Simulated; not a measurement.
# BiSb (model cell, started as NiAs type): following an unstable mode, part 2 of 3

Aim: this structure of BiSb (model cell, started as NiAs type) is to be tested for unstable modes, and one is followed downhill.

DFT PBEsol, scalar-relativistic, plane waves, PAW.

So far. Step 4 (The mode frozen in, largest atomic shift 0.14 Å): The run ends at a pressure of 0.51 GPa, with forces up to 0.059 eV/Å. Step 5 (Energy along the mode, all amplitudes (two of the runs …): The lowest of the steps tried is at 0.14 Å, 1.6 meV/atom below the parent; the bottom of the well need not coincide with a step.

The structure was built from a prototype and need not be the compound's stable phase.

## 6. Relaxation from the frozen mode

Starting from the lowest point found, all atoms and the cell are let go, so that strain and other modes of the same symmetry can join in.

input.yaml

```yaml
crystal:
  lattice:
    - [4.2838956077, 0.0, 0.0]
    - [-1.0e-10, 7.4199248468, 0.0]
    - [0.0, 0.0, 7.8863378736]
  atoms:
    - { symbol: Sb, position: [0.0, 0.0011579815, 0.0018879205] }
    - { symbol: Sb, position: [0.5, 0.4988420185, -0.0018879205] }
    - { symbol: Sb, position: [0.0, -0.0011579815, 0.5018879205] }
    - { symbol: Sb, position: [0.5, 0.5011579815, 0.4981120795] }
    - { symbol: Bi, position: [0.0, 0.3333333333, 0.2677522194] }
    - { symbol: Bi, position: [0.5, 0.8333333333, 0.2322477806] }
    - { symbol: Bi, position: [0.5, 0.1666666667, 0.7322477806] }
    - { symbol: Bi, position: [0.0, 0.6666666667, 0.7677522194] }
kpoints:
  mp_grid: { grid: [8, 4, 4] }
hamiltonian:
  xc: pbesol
scf:
  occupations: { method: methfessel_paxton, width: 0.15 }
output:
  forces: true
  stress: true
  eigenvalues: true
relax:
  adjacent_minimum: "off"
  f_tol: 0.002
  max_steps: 120
  cell: { stress_tol: 0.03 }
```

Started as:

```console
dft run input.yaml --threads 4 --pin off --max-ram 7168MiB --backend cpu --events-out ev --progress --plain --runs-dir out
```

Numbers of over 12 decimals in the logs are rounded to 6 here.

What it wrote:

```text
[...]
Crystal: 8 atoms, lattice volume = 250.677 Å³
Basis set: ecut = 420 eV, 4873 PW (Γ), exchange–correlation on 60×100×108 points (8 copies of the dense FFT grid, shifted against one another)
Bands: 72, of which v1, the nominal top of the filled ones, is band 60 counted from 1 (59 counted from 0)
Symmetry: 8 space group operations
[...]
k-points: 45 of 128
[...]
SCF iter   1: F=—  HF=-74599.569671 eV  |F-HF|=—  |Δ(HF+E_count)|=         —  Δρ=2.22e-3  dr2=1.08e-2  ethr=1.77e-3  ⟨swp⟩=6.5  Hψ=12434  notcnv=0
[...]
SCF iter   8: F=-74599.561049 eV  HF=-74599.561049 eV  |F-HF|=7.29e-9  |Δ(HF+E_count)|=   3.07e-8  S|Δr|=    0.00e0  Δρ=2.39e-6  dr2=1.18e-8  ethr=8.33e-11  ⟨swp⟩=10.1  Hψ=14235  notcnv=0
SCF 1 converged in 8 iterations: F = -74599.561049 eV  dr2 = 1.18e-8
[...]
relax step   1: F+E_penalty+E_count = -74599.56104904 eV  Δ(F+E_penalty+E_count) = +0.000e0 eV  max|allowed force component| = 5.671e-2 eV/Å  Δτ_max = 0.0000 Å  P = +0.505 GPa  Ω = 250.677 Å³  (8 SCF iters, dr2 threshold 1.00e-7 eV, accepted)
Crystal: 8 atoms, lattice volume = 254.649 Å³
Basis set: ecut = 420 eV, 4981 PW (Γ), exchange–correlation on 60×100×108 points (8 copies of the dense FFT grid, shifted against one another)
[...]
iter 1 solved again at ethr=9.87e-7 eV; its pass at ethr=3.10e-3 eV (dr2=1.18e-3 eV) is discarded
[...]
SCF iter   5: F=-74599.570818 eV  HF=-74599.570818 eV  |F-HF|=2.21e-8  |Δ(HF+E_count)|=   2.57e-7  S|Δr|=    0.00e0  Δρ=9.20e-6  dr2=3.91e-7  ethr=6.67e-10  ⟨swp⟩=7.1  Hψ=13259  notcnv=0
SCF 2 converged in 5 iterations: F = -74599.570818 eV  dr2 = 3.91e-7
[...]
relax step   2: F+E_penalty+E_count = -74599.57081818 eV  Δ(F+E_penalty+E_count) = -9.769e-3 eV  max|allowed force component| = 7.501e-2 eV/Å  Δτ_max = 0.0324 Å  P = -0.448 GPa  Ω = 254.649 Å³  energy of the carried Pulay correction = -7.671e-4 eV  (5 SCF iters, dr2 threshold 8.00e-7 eV, accepted)
Crystal: 8 atoms, lattice volume = 254.104 Å³
Basis set: ecut = 420 eV, 4977 PW (Γ), exchange–correlation on 60×100×108 points (8 copies of the dense FFT grid, shifted against one another)
[...]
SCF iter   6: F=-74599.589800 eV  HF=-74599.589800 eV  |F-HF|=3.93e-8  |Δ(HF+E_count)|=   1.24e-7  S|Δr|=    0.00e0  Δρ=4.92e-6  dr2=1.14e-7  ethr=6.67e-10  ⟨swp⟩=7.1  Hψ=12953  notcnv=0
SCF 3 converged in 6 iterations: F = -74599.589800 eV  dr2 = 1.14e-7
relax step   3: F+E_penalty+E_count = -74599.58979995 eV  Δ(F+E_penalty+E_count) = -1.898e-2 eV  max|allowed force component| = 8.597e-2 eV/Å  Δτ_max = 0.0781 Å  P = -0.502 GPa  Ω = 254.104 Å³  energy of the carried Pulay correction = -6.625e-4 eV  (6 SCF iters, dr2 threshold 8.00e-7 eV, accepted)
[... from here on, the SCF cycles and remarks between the steps are left out ...]
relax step   4: F+E_penalty+E_count = -74599.63578303 eV  Δ(F+E_penalty+E_count) = -4.598e-2 eV  max|allowed force component| = 1.591e-1 eV/Å  Δτ_max = 0.1950 Å  P = -0.393 GPa  Ω = 250.683 Å³  energy of the carried Pulay correction = -1.204e-6 eV  (6 SCF iters, dr2 threshold 8.00e-7 eV, accepted)
relax step   5: F+E_penalty+E_count = -74599.67794400 eV  Δ(F+E_penalty+E_count) = -4.216e-2 eV  max|allowed force component| = 7.452e-2 eV/Å  Δτ_max = 0.1182 Å  P = +0.759 GPa  Ω = 244.576 Å³  energy of the carried Pulay correction = +1.202e-3 eV  (6 SCF iters, dr2 threshold 8.00e-7 eV, accepted)
relax step   6: F+E_penalty+E_count = -74599.69449817 eV  Δ(F+E_penalty+E_count) = -1.655e-2 eV  max|allowed force component| = 5.259e-2 eV/Å  Δτ_max = 0.0506 Å  P = +0.260 GPa  Ω = 247.168 Å³  energy of the carried Pulay correction = +6.877e-4 eV  (5 SCF iters, dr2 threshold 8.00e-7 eV, accepted)
relax step   7: F+E_penalty+E_count = -74599.70503697 eV  Δ(F+E_penalty+E_count) = -1.054e-2 eV  max|allowed force component| = 6.963e-2 eV/Å  Δτ_max = 0.0647 Å  P = +0.227 GPa  Ω = 247.013 Å³  energy of the carried Pulay correction = +7.182e-4 eV  (6 SCF iters, dr2 threshold 3.11e-7 eV, accepted)
relax step   8: F+E_penalty+E_count = -74599.74773634 eV  Δ(F+E_penalty+E_count) = -4.270e-2 eV  max|allowed force component| = 6.613e-2 eV/Å  Δτ_max = 0.1950 Å  P = +0.116 GPa  Ω = 247.829 Å³  energy of the carried Pulay correction = +5.573e-4 eV  (6 SCF iters, dr2 threshold 3.03e-7 eV, accepted)
relax step   9: F+E_penalty+E_count = -74599.83678929 eV  Δ(F+E_penalty+E_count) = -8.905e-2 eV  max|allowed force component| = 1.271e-1 eV/Å  Δτ_max = 0.1946 Å  P = -0.238 GPa  Ω = 249.535 Å³  energy of the carried Pulay correction = +2.226e-4 eV  (6 SCF iters, dr2 threshold 5.68e-7 eV, accepted)
relax step  10: F+E_penalty+E_count = -74599.95016484 eV  Δ(F+E_penalty+E_count) = -1.134e-1 eV  max|allowed force component| = 1.027e-1 eV/Å  Δτ_max = 0.2000 Å  P = -0.273 GPa  Ω = 249.542 Å³  energy of the carried Pulay correction = +2.213e-4 eV  (6 SCF iters, dr2 threshold 8.00e-7 eV, accepted)
relax step  11: F+E_penalty+E_count = -74599.99088298 eV  Δ(F+E_penalty+E_count) = -4.072e-2 eV  max|allowed force component| = 1.162e-1 eV/Å  Δτ_max = 0.1978 Å  P = -0.046 GPa  Ω = 249.856 Å³  energy of the carried Pulay correction = +1.600e-4 eV  (6 SCF iters, dr2 threshold 8.00e-7 eV, accepted)
relax step  12: F+E_penalty+E_count = -74599.43071137 eV  Δ(F+E_penalty+E_count) = +5.602e-1 eV  max|allowed force component| = 6.320e-1 eV/Å  Δτ_max = 0.1945 Å  P = +3.349 GPa  Ω = 248.443 Å³  energy of the carried Pulay correction = +4.367e-4 eV  (7 SCF iters, dr2 threshold 8.00e-7 eV, rejected (line search))
relax step  13: F+E_penalty+E_count = -74600.03810044 eV  Δ(F+E_penalty+E_count) = -4.722e-2 eV  max|allowed force component| = 7.084e-2 eV/Å  Δτ_max = 0.0934 Å  P = -0.101 GPa  Ω = 250.550 Å³  energy of the carried Pulay correction = +2.467e-5 eV  (12 SCF iters, accepted)
relax step  14: F+E_penalty+E_count = -74600.08226841 eV  Δ(F+E_penalty+E_count) = -4.417e-2 eV  max|allowed force component| = 4.508e-2 eV/Å  Δτ_max = 0.1000 Å  P = +0.238 GPa  Ω = 248.813 Å³  energy of the carried Pulay correction = +3.640e-4 eV  (6 SCF iters, dr2 threshold 8.00e-7 eV, accepted)
relax step  15: F+E_penalty+E_count = -74600.11014760 eV  Δ(F+E_penalty+E_count) = -2.788e-2 eV  max|allowed force component| = 3.201e-2 eV/Å  Δτ_max = 0.1497 Å  P = -0.048 GPa  Ω = 249.717 Å³  energy of the carried Pulay correction = +1.871e-4 eV  (6 SCF iters, dr2 threshold 8.00e-7 eV, accepted)
relax step  16: F+E_penalty+E_count = -74600.11303278 eV  Δ(F+E_penalty+E_count) = -2.885e-3 eV  max|allowed force component| = 2.131e-2 eV/Å  Δτ_max = 0.0176 Å  P = +0.030 GPa  Ω = 249.334 Å³  energy of the carried Pulay correction = +2.619e-4 eV  (6 SCF iters, dr2 threshold 1.51e-7 eV, accepted)
relax step  17: F+E_penalty+E_count = -74600.11419037 eV  Δ(F+E_penalty+E_count) = -1.158e-3 eV  max|allowed force component| = 1.111e-2 eV/Å  Δτ_max = 0.0628 Å  P = -0.008 GPa  Ω = 249.078 Å³  energy of the carried Pulay correction = +3.121e-4 eV  (7 SCF iters, dr2 threshold 3.30e-8 eV, accepted)
relax step  18: F+E_penalty+E_count = -74600.11576128 eV  Δ(F+E_penalty+E_count) = -1.571e-3 eV  max|allowed force component| = 1.196e-2 eV/Å  Δτ_max = 0.0133 Å  P = +0.019 GPa  Ω = 248.965 Å³  energy of the carried Pulay correction = +3.342e-4 eV  (5 SCF iters, dr2 threshold 3.23e-7 eV, accepted)
relax step  19: F+E_penalty+E_count = -74600.11625689 eV  Δ(F+E_penalty+E_count) = -4.956e-4 eV  max|allowed force component| = 4.937e-3 eV/Å  Δτ_max = 0.0176 Å  P = +0.003 GPa  Ω = 249.166 Å³  energy of the carried Pulay correction = +2.948e-4 eV  (7 SCF iters, dr2 threshold 8.94e-9 eV, accepted)
relax step  20: F+E_penalty+E_count = -74600.11573077 eV  Δ(F+E_penalty+E_count) = +5.261e-4 eV  max|allowed force component| = 1.607e-2 eV/Å  Δτ_max = 0.0280 Å  P = -0.014 GPa  Ω = 249.438 Å³  energy of the carried Pulay correction = +2.417e-4 eV  (6 SCF iters, dr2 threshold 9.20e-9 eV, rejected (line search))
relax step  21: F+E_penalty+E_count = -74600.11637669 eV  Δ(F+E_penalty+E_count) = -1.198e-4 eV  max|allowed force component| = 4.691e-3 eV/Å  Δτ_max = 0.0098 Å  P = -0.001 GPa  Ω = 249.233 Å³  energy of the carried Pulay correction = +2.818e-4 eV  (8 SCF iters, accepted)
relax step  22: F+E_penalty+E_count = -74600.11640856 eV  Δ(F+E_penalty+E_count) = -3.187e-5 eV  max|allowed force component| = 1.306e-3 eV/Å  Δτ_max = 0.0042 Å  P = +0.000 GPa  Ω = 249.220 Å³  energy of the carried Pulay correction = +2.843e-4 eV  (6 SCF iters, dr2 threshold 1.38e-9 eV, accepted)
relax step  23: F+E_penalty+E_count = -74600.12287248 eV  Δ(F+E_penalty+E_count) = -6.464e-3 eV  max|allowed force component| = 1.302e-3 eV/Å  Δτ_max = 0.0000 Å  P = +0.063 GPa  Ω = 249.220 Å³  stress off target by 1.88e-1 GPa  SCF on the basis re-selected at this cell (its energy is not comparable with the rows above)  (7 SCF iters)
relax step  24: F+E_penalty+E_count = -74600.12309644 eV  Δ(F+E_penalty+E_count) = -2.240e-4 eV  max|allowed force component| = 3.277e-3 eV/Å  Δτ_max = 0.0024 Å  P = -0.076 GPa  Ω = 249.796 Å³  energy of the carried Pulay correction = -1.116e-4 eV  (4 SCF iters, dr2 threshold 8.85e-8 eV, accepted)
relax step  25: F+E_penalty+E_count = -74600.12330201 eV  Δ(F+E_penalty+E_count) = -2.056e-4 eV  max|allowed force component| = 9.297e-4 eV/Å  Δτ_max = 0.0021 Å  P = +0.009 GPa  Ω = 249.433 Å³  energy of the carried Pulay correction = -4.134e-5 eV  (4 SCF iters, dr2 threshold 3.12e-8 eV, accepted)
relax step  26: F+E_penalty+E_count = -74600.12332643 eV  Δ(F+E_penalty+E_count) = -2.442e-5 eV  max|allowed force component| = 2.786e-4 eV/Å  Δτ_max = 0.0020 Å  P = +0.002 GPa  Ω = 249.482 Å³  energy of the carried Pulay correction = -5.096e-5 eV  (4 SCF iters, dr2 threshold 1.04e-8 eV, accepted)
[...]
SCF iter   1: F=—  HF=-74600.123432 eV  |F-HF|=—  |Δ(HF+E_count)|=         —  Δρ=3.14e-5  dr2=6.67e-8  ethr=4.08e-7  ⟨swp⟩=3.3  Hψ=20717  notcnv=0
eigensolver tolerance schedule: the retry pair's looser diagonalisation over-reported the residual by 7329.52 of it (diagonalisation noise at 26.76 of the residual, at the tolerance the schedule requests for it); recorded, not acted on — ethr = c·dr2/N_el stays at c = 1.0e-1
SCF iter   2: F=—  HF=-74600.123374 eV  |F-HF|=—  |Δ(HF+E_count)|=   5.79e-5  S|Δr|=    0.00e0  Δρ=1.59e-5  dr2=1.74e-8  ethr=5.56e-11  ⟨swp⟩=3.6  Hψ=8373  notcnv=0
[...]
SCF iter   5: F=-74600.123376 eV  HF=-74600.123376 eV  |F-HF|=2.91e-11  |Δ(HF+E_count)|=    0.00e0  S|Δr|=    0.00e0  Δρ=6.45e-8  dr2=1.83e-11  ethr=1.00e-12  ⟨swp⟩=8.7  Hψ=17503  notcnv=0
SCF 27 converged in 5 iterations: F = -74600.123376 eV  dr2 = 1.83e-11
relax step  27: F+E_penalty+E_count = -74600.12337640 eV  Δ(F+E_penalty+E_count) = -4.997e-5 eV  max|allowed force component| = 2.790e-4 eV/Å  Δτ_max = 0.0000 Å  P = +0.001 GPa  Ω = 249.482 Å³  stress off target by 5.26e-3 GPa  SCF on the basis re-selected at this cell (its energy is not comparable with the rows above)  (5 SCF iters)
[...]
SCF converged after 5 iterations
[...]
Free energy (F): -74600.123376 eV
[...]
Internal energy: -74600.133137 eV  (E = F + TS)
E sigma→0 (E₀):  -74600.125817 eV
Entropy (-TS):   0.009761 eV (1.220 meV/atom)
Fermi energy:    10.216339 eV
[...]
--- Forces (eV/Å), atoms counted from 1 ---
  atom   1  Sb    -0.00000000     0.00016620     0.00027621
  atom   2  Sb     0.00000000    -0.00016620    -0.00027621
  atom   3  Sb     0.00000000    -0.00016620     0.00027621
  atom   4  Sb    -0.00000000     0.00016620    -0.00027621
  atom   5  Bi     0.00000000    -0.00027901    -0.00004262
  atom   6  Bi     0.00000000    -0.00027901     0.00004262
  atom   7  Bi    -0.00000000     0.00027901     0.00004262
  atom   8  Bi    -0.00000000     0.00027901    -0.00004262
  max |Σ_I F_I| component: 1.02e-19 eV/Å
--- Stress (GPa, compression-positive) ---
       -0.002072      -0.000000       0.000000
       -0.000000       0.005264      -0.000000
        0.000000      -0.000000       0.001244
  P = ⅓ Tr σ = 0.0015 GPa (0.015 kbar)
--- Band table (eV; the first three rows and the last of 45) ---
  k-point 0: bands = [... 56 lower, 9.1006, 9.1494, 9.2704, 9.3089, 11.0654, 11.1220, 11.5838, 11.6013, ... 8 higher]
  k-point 1: bands = [... 56 lower, 8.9050, 9.0554, 10.0840, 10.2460, 10.3117, 10.7491, 12.3045, 12.6775, ... 8 higher]
  k-point 2: bands = [... 56 lower, 9.3577, 9.3577, 9.7357, 9.7357, 11.6234, 11.6234, 11.6583, 11.6583, ... 8 higher]
  k-point 44: bands = [... 56 lower, 10.0326, 10.0326, 10.0326, 10.0326, 10.4021, 10.4021, 10.4021, 10.4021, ... 8 higher]
--- Relaxed structure (25 steps of the walk, 23 accepted, 2 SCFs on fresh bases) ---
  F+E_penalty+E_count = -74600.12337640 eV   max|allowed force component| = 2.790e-4 eV/Å   (the final SCF, on the basis selected at the relaxed cell)
  cell:  # Å, volume = 249.4822 Å³
    - [4.443700, 2.9944399463199645e-11, 0]
    - [-4.255419324416665e-11, 6.314985, 0]
    - [0, 0, 8.890427]
  atoms:
    - { symbol: Sb, position: [5.166667595582578e-19, -0.00452873, -0.125049] }
    - { symbol: Sb, position: [0.500000, 0.504529, 0.125049] }
    - { symbol: Sb, position: [-5.166667596024336e-19, 0.00452873, 0.374951] }
    - { symbol: Sb, position: [0.500000, 0.495471, 0.625049] }
    - { symbol: Bi, position: [-1.479930517198222e-17, 0.496222, 0.374116] }
    - { symbol: Bi, position: [0.500000, 0.996222, 0.125884] }
    - { symbol: Bi, position: [0.500000, 0.00377761, 0.625884] }
    - { symbol: Bi, position: [1.47993051744056e-17, 0.503778, 0.874116] }
```

The job ended after 13 min (4 threads of Arm Neoverse N1, shared host; peak memory 1.1 GiB; 44 min of CPU time).

The steps of the relaxation (22 of 27):

| step | energy less that of the first step (eV) | largest force component (eV/Å) | pressure (GPa) | volume (Å³) |
| --- | --- | --- | --- | --- |
| 1 | 0.0000 | 0.0567 | 0.51 | 250.68 |
| 2 | -0.0098 | 0.0750 | -0.45 | 254.65 |
| 3 | -0.0288 | 0.0860 | -0.50 | 254.10 |
| 5 | -0.1169 | 0.0745 | 0.76 | 244.58 |
| 6 | -0.1334 | 0.0526 | 0.26 | 247.17 |
| 7 | -0.1440 | 0.0696 | 0.23 | 247.01 |
| 8 | -0.1867 | 0.0661 | 0.12 | 247.83 |
| 10 | -0.3891 | 0.1027 | -0.27 | 249.54 |
| 11 | -0.4298 | 0.1162 | -0.05 | 249.86 |
| 12 | 0.1303 | 0.6320 | 3.35 | 248.44 |
| 13 | -0.4771 | 0.0708 | -0.10 | 250.55 |
| 15 | -0.5491 | 0.0320 | -0.05 | 249.72 |
| 16 | -0.5520 | 0.0213 | 0.03 | 249.33 |
| 17 | -0.5531 | 0.0111 | -0.01 | 249.08 |
| 18 | -0.5547 | 0.0120 | 0.02 | 248.97 |
| 20 | -0.5547 | 0.0161 | -0.01 | 249.44 |
| 21 | -0.5553 | 0.0047 | 0.00 | 249.23 |
| 22 | -0.5554 | 0.0013 | 0.00 | 249.22 |
| 23* | -0.5618 | 0.0013 | 0.06 | 249.22 |
| 25 | -0.5623 | 0.0009 | 0.01 | 249.43 |
| 26 | -0.5623 | 0.0003 | 0.00 | 249.48 |
| 27* | -0.5623 | 0.0003 | 0.00 | 249.48 |

Relaxation steps marked * repeat the geometry before them on a plane-wave basis chosen anew for their cell, so energy and pressure can jump there. Other such steps can lie between the rows shown. Relaxation steps 12, 20 were tried and not accepted.

The run keeps the 8 symmetry operations that it works with, so distortions that break them were not tested.

| cell as run | before | after | change |
| --- | --- | --- | --- |
| a (Å) | 4.284 | 4.444 | +3.7 % |
| b (Å) | 7.420 | 6.315 | -14.9 % |
| c (Å) | 7.886 | 8.890 | +12.7 % |
| volume (Å³/atom) | 31.33 | 31.19 | -0.5 % |

The atoms that moved most (Å, as changes of fractional coordinates times the final cell):

| atom | dx | dy | dz | length |
| --- | --- | --- | --- | --- |
| Bi7 | 0.000 | -1.029 | -0.946 | 1.397 |
| Bi8 | 0.000 | -1.029 | 0.946 | 1.397 |
| Bi5 | 0.000 | 1.029 | 0.946 | 1.397 |
| Bi6 | 0.000 | 1.029 | -0.946 | 1.397 |
| Sb4 | 0.000 | -0.036 | 1.129 | 1.129 |
| Sb3 | 0.000 | 0.036 | -1.129 | 1.129 |
| Sb2 | 0.000 | 0.036 | 1.129 | 1.129 |
| Sb1 | 0.000 | -0.036 | -1.129 | 1.129 |

Numbers from this step:

| Quantity | Value |
| --- | --- |
| pressure | 0.001479 GPa |
| volume per atom | 31.19 Å³ |

The distorted start has space group Pnma; the relaxation ends in Pnma.

## 7. The new phase in its own primitive cell

The relaxed structure is symmetrised, reduced to its primitive cell and relaxed tightly, as its phonons need.

input.yaml

```yaml
crystal:
  lattice:
    - [8.8904265192, 0.0, 0.0]
    - [0.0, 4.443700295, 0.0]
    - [0.0, 0.0, 6.3149845113]
  atoms:
    - { symbol: Sb, position: [0.8749513295, 0.75, 0.7454712711] }
    - { symbol: Sb, position: [0.1250486705, 0.25, 0.2545287289] }
    - { symbol: Sb, position: [0.3749513295, 0.75, 0.7545287289] }
    - { symbol: Sb, position: [0.6250486705, 0.25, 0.2454712711] }
    - { symbol: Bi, position: [0.3741162425, 0.75, 0.2462223918] }
    - { symbol: Bi, position: [0.1258837575, 0.25, 0.7462223918] }
    - { symbol: Bi, position: [0.6258837575, 0.25, 0.7537776082] }
    - { symbol: Bi, position: [0.8741162425, 0.75, 0.2537776082] }
kpoints:
  mp_grid: { grid: [4, 8, 6] }
hamiltonian:
  xc: pbesol
scf:
  occupations: { method: methfessel_paxton, width: 0.15 }
output:
  forces: true
  stress: true
  eigenvalues: true
relax:
  adjacent_minimum: "off"
  f_tol: 0.001
  max_steps: 60
  cell: { stress_tol: 0.01 }
```

What it wrote:

```text
[...]
Crystal: 8 atoms, lattice volume = 249.482 Å³
Basis set: ecut = 420 eV, 4891 PW (Γ), exchange–correlation on 120×60×90 points (8 copies of the dense FFT grid, shifted against one another)
Bands: 72, of which v1, the nominal top of the filled ones, is band 60 counted from 1 (59 counted from 0)
Symmetry: 8 space group operations
[...]
k-points: 60 of 192
[...]
atoms:
    - { symbol: Sb, position: [0.875021, 0.75, 0.749975] }
    - { symbol: Sb, position: [0.124979, 0.250000, 0.250025] }
    - { symbol: Sb, position: [0.375021, 0.75, 0.750025] }
    - { symbol: Sb, position: [0.624979, 0.250000, 0.249975] }
    - { symbol: Bi, position: [0.374986, 0.75, 0.249980] }
    - { symbol: Bi, position: [0.125014, 0.250000, 0.749980] }
    - { symbol: Bi, position: [0.625014, 0.250000, 0.750020] }
    - { symbol: Bi, position: [0.874986, 0.75, 0.250020] }
[key lines of the parts left out:]
SCF converged after 7 iterations
Free energy (F): -74600.120530 eV
Fermi energy:    10.306899 eV
P = ⅓ Tr σ = 0.0005 GPa (0.005 kbar)
```

The job ended after 3.6 min (4 threads; peak memory 1.2 GiB; 14 min of CPU time).

Step by step:

| step | energy less that of the first step (eV) | largest force component (eV/Å) | pressure (GPa) | volume (Å³) |
| --- | --- | --- | --- | --- |
| 1 | 0.0000 | 0.0244 | 0.04 | 249.48 |
| 2 | -0.0052 | 0.0206 | -0.07 | 249.75 |
| 3 | -0.0061 | 0.0159 | 0.01 | 249.41 |
| 4 | -0.0069 | 0.0012 | -0.08 | 249.65 |
| 5 | -0.0071 | 0.0002 | 0.04 | 249.09 |
| 6 | -0.0071 | 0.0002 | 0.00 | 249.28 |
| 7* | -0.0071 | 0.0002 | 0.00 | 249.28 |

Relaxation steps marked * repeat the geometry before them on a plane-wave basis chosen anew for their cell, so energy and pressure can jump there.

The run keeps the 8 symmetry operations that it works with, so distortions that break them were not tested.

| cell as run | before | after | change |
| --- | --- | --- | --- |
| a (Å) | 8.890 | 8.914 | +0.3 % |
| b (Å) | 4.444 | 4.457 | +0.3 % |
| c (Å) | 6.315 | 6.275 | -0.6 % |
| volume (Å³/atom) | 31.19 | 31.16 | -0.1 % |

The atoms that moved most (Å, as changes of fractional coordinates times the final cell):

| atom | dx | dy | dz | length |
| --- | --- | --- | --- | --- |
| Sb3 | 0.001 | 0.000 | -0.028 | 0.028 |
| Sb4 | -0.001 | 0.000 | 0.028 | 0.028 |
| Sb1 | 0.001 | 0.000 | 0.028 | 0.028 |
| Sb2 | -0.001 | 0.000 | -0.028 | 0.028 |
| Bi6 | -0.008 | 0.000 | 0.024 | 0.025 |
| Bi7 | -0.008 | 0.000 | -0.024 | 0.025 |
| Bi5 | 0.008 | 0.000 | 0.024 | 0.025 |
| Bi8 | 0.008 | 0.000 | -0.024 | 0.025 |

This step gave:

- pressure: 5.15e-4 GPa
- volume per atom: 31.16 Å³

The largest force component left is 0.24 meV/Å and the pressure is 0.001 GPa, within the tolerances set. The cell now holds 31.16 Å³/atom.

(Part 2 of 3 ends here.)

[Logs are printed without paths, hosts, clocks, repeated set-up lines and the standing remarks that a program may print on its own settings, such as how far it seeks lower states.]

[Hosts, paths, dates, database ids (printed as entryN), source tags and the programs' standing remarks are cut or masked in the printed files.]
